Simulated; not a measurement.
# Hubbard U and Hund's J across started from the K2PtCl6 type

How do U, J and the bare interaction change with metal and anion across started from the K2PtCl6 type, for one kind of target window (d + anion p)?

Gaps and energies not marked as measured are computed: unnamed code, constrained RPA on non-magnetic parents, plane waves, PAW.

The structure was built from a prototype and need not be the compound's stable phase.

In doubt: RPA on norm-conserving files with a d shell is listed as unsure (in some of the runs), so the values of those runs are not to be relied on.

### Step 1. Method

The program's search for lower electronic states was switched off, so nothing shows that the parent states are the lowest. For each crystal the target bands are projected on local orbitals, and the static interaction is screened in the RPA by all transitions but those within the target. U, U′ and J are Kanamori means over the shell.

The input for K2CoI6 (started from the K2PtCl6 type) (Fm-3m):

```yaml
crystal:
  lattice:
    - [0.0, 5.56510646, 5.56510646]
    - [5.56510646, 0.0, 5.56510646]
    - [5.56510646, 5.56510646, 0.0]
  atoms:
    - { symbol: K, position: [0.25, 0.25, 0.25] }
    - { symbol: K, position: [0.75, 0.75, 0.75] }
    - { symbol: Co, position: [0.0, 0.0, 0.0] }
    - { symbol: I, position: [0.2349200274, 0.2349200274, 0.7650799726] }
    - { symbol: I, position: [0.7650799726, 0.7650799726, 0.2349200274] }
    - { symbol: I, position: [0.2349200274, 0.7650799726, 0.2349200274] }
    - { symbol: I, position: [0.7650799726, 0.2349200274, 0.7650799726] }
    - { symbol: I, position: [0.7650799726, 0.2349200274, 0.2349200274] }
    - { symbol: I, position: [0.2349200274, 0.7650799726, 0.7650799726] }
kpoints:
  mp_grid: { grid: [4, 4, 4] }
hamiltonian:
  xc: pbe
scf:
  occupations: { method: gaussian, width: 0.08 }
  n_extra_bands: 19
  max_iter: 150
  lower_state_search: "off"
output:
  crpa:
    kmesh: [2, 2, 2]
    target_bands: [v21, c2]
    projections: [{ species: Co, l: d, shell: 3 }, { species: I, l: p, shell: 5 }]
  local_orbitals:
    kmesh: [4, 4, 4]
    orbitals: [{ species: Co, l: d, shell: 3 }, { species: I, l: p, shell: 5 }]
    window: { bands: [v21, c2] }
    seedname: lo
```

### Step 2. The series

| crystal | shell | start | response mesh | electrons in window | width W (eV) | bare V (eV) | U (eV) | J (eV) | U/V | U/W | time |
| --- | --- | --- | --- | --- | --- | --- | --- | --- | --- | --- | --- |
| K2CoI6 (started from the K2PtCl6 type) (Fm-3m) | Co d | PBE | 2×2×2 | 41.0 | 6.20 | 23.76 | 7.32 | 0.67 | 0.31 | 1.2 | 6.5 min |
| K2CuI6 (started from the K2PtCl6 type) (Fm-3m) | Cu d | PBEsol | 2×2×2 | 43.0 | 5.86 | 27.19 | 8.37 | 0.78 | 0.31 | 1.4 | 4.9 min |
| Cs2TcBr6 (started from the K2PtCl6 type) (Fm-3m) | Tc d | LDA | 2×2×2 | 39.0 | 8.32 | 14.85 | 6.00 | 0.42 | 0.40 | 0.7 | 4.5 min |
| K2RhI6 (started from the K2PtCl6 type) (Fm-3m) | Rh d | LDA | 2×2×2 | 41.0 | 7.51 | 16.18 | 5.40 | 0.45 | 0.33 | 0.7 | 5.6 min |

### Step 3. Outcome

```yaml
k2coi6_started_from_the_k2ptcl6_type_fm_3m: U 7.32 eV, J 0.67 eV
k2cui6_started_from_the_k2ptcl6_type_fm_3m: U 8.37 eV, J 0.78 eV
cs2tcbr6_started_from_the_k2ptcl6_type_fm_3m: U 6.00 eV, J 0.42 eV
k2rhi6_started_from_the_k2ptcl6_type_fm_3m: U 5.40 eV, J 0.45 eV
```

U runs from 5.40 eV (K2RhI6 (started from the K2PtCl6 type) (Fm-3m)) to 8.37 eV (K2CuI6 (started from the K2PtCl6 type) (Fm-3m)), and the share of the bare interaction that survives from 31 to 40 %. By row, the means over the first table are V 25.5 and J 0.72 eV (3d, 2 crystals) and V 15.5 and J 0.44 eV (4d, 2 crystals). The rows hold different fillings, which move V as well. J keeps 79 % of its bare value on average, far more than U does. The parent state is non-magnetic and the interaction static (zero frequency); U depends on the window and the orbitals, so it belongs to this model alone. Cells that were relaxed were relaxed without spin, which shrinks those whose real ions carry large moments. A window that holds the anion p bands defines a model with explicit ligands; its U belongs to that model and is not the U of DFT+U.

Measured cost of this study's runs, whether or not they are used above (9 atoms, k-mesh 4×4×4), on shared hosts:

| run | level | formula | cutoff | screening k-mesh | empty bands | hardware | runs | wall time |
| --- | --- | --- | --- | --- | --- | --- | --- | --- |
| cell relaxation | PBEsol | K2CuI6 | 420 eV | – | – | 4 threads of Arm Neoverse V2 | 1 | 22 s |
| SCF and bands | PBEsol | K2CuI6 | 420 eV | – | – | 4 threads of Arm Neoverse V2 | 1 | 27 s |
| SCF and constrained RPA | PBEsol | K2CuI6 | 420 eV to 700 eV | 2×2×2 | – | 4 threads of Arm Neoverse V2 | 5 | 4.3 to 12 min each |
| cell relaxation | LDA | Cs2TcBr6 | 500 eV | – | – | 4 threads of Arm Neoverse V1 | 1 | 20 s |
| SCF and bands | LDA | Cs2TcBr6 | 500 eV | – | – | 4 threads of Arm Neoverse V1 | 1 | 25 s |
| SCF and constrained RPA | LDA | Cs2TcBr6 | 500 eV to 680 eV | 2×2×2 to 4×4×4 | – | 4 threads of Arm Neoverse V1 | 7 | 43 s to 6.8 min each |
| SCF and constrained RPA (altered settings) | LDA | Cs2TcBr6 | 500 eV | 2×2×2 | 76 to 152 | 4 threads of Arm Neoverse V1 | 2 | 10 to 15 s each |
| cell relaxation | PBE | K2CoI6 | 420 eV | – | – | 4 threads of Arm Neoverse V2 | 1 | 19 s |
| SCF and bands | PBE | K2CoI6 | 420 eV | – | – | 4 threads of Arm Neoverse V2 | 1 | 29 s |
| SCF and constrained RPA | PBE | K2CoI6; K2RhI6 | 420 eV to 1306.1 eV | 2×2×2 | – | 4 threads of Arm Neoverse V2 | 7 | 4.6 to 17 min each |
| cell relaxation | LDA | K2RhI6 | 420 eV | – | – | 4 threads of Arm Neoverse V2 | 1 | 26 s |
| SCF and bands | LDA | K2RhI6 | 420 eV | – | – | 4 threads of Arm Neoverse V2 | 1 | 29 s |
| SCF and constrained RPA | LDA | K2RhI6 | 420 eV to 540 eV | 2×2×2 | – | 4 threads of Arm Neoverse V2 | 4 | 4.2 to 11 min each |
| SCF and constrained RPA (altered settings) | LDA | K2RhI6 | 420 eV | 1×1×1 to 2×2×2 | various | 4 threads of Arm Neoverse V2 | 2 | 37 to 87 s each |

[Logs are printed without paths, hosts, clocks, repeated set-up lines and the standing remarks that a program may print on its own settings, such as how far it seeks lower states.]

[Hosts, paths, dates, database ids (printed as entryN), source tags and the programs' standing remarks are cut or masked in the printed files.]
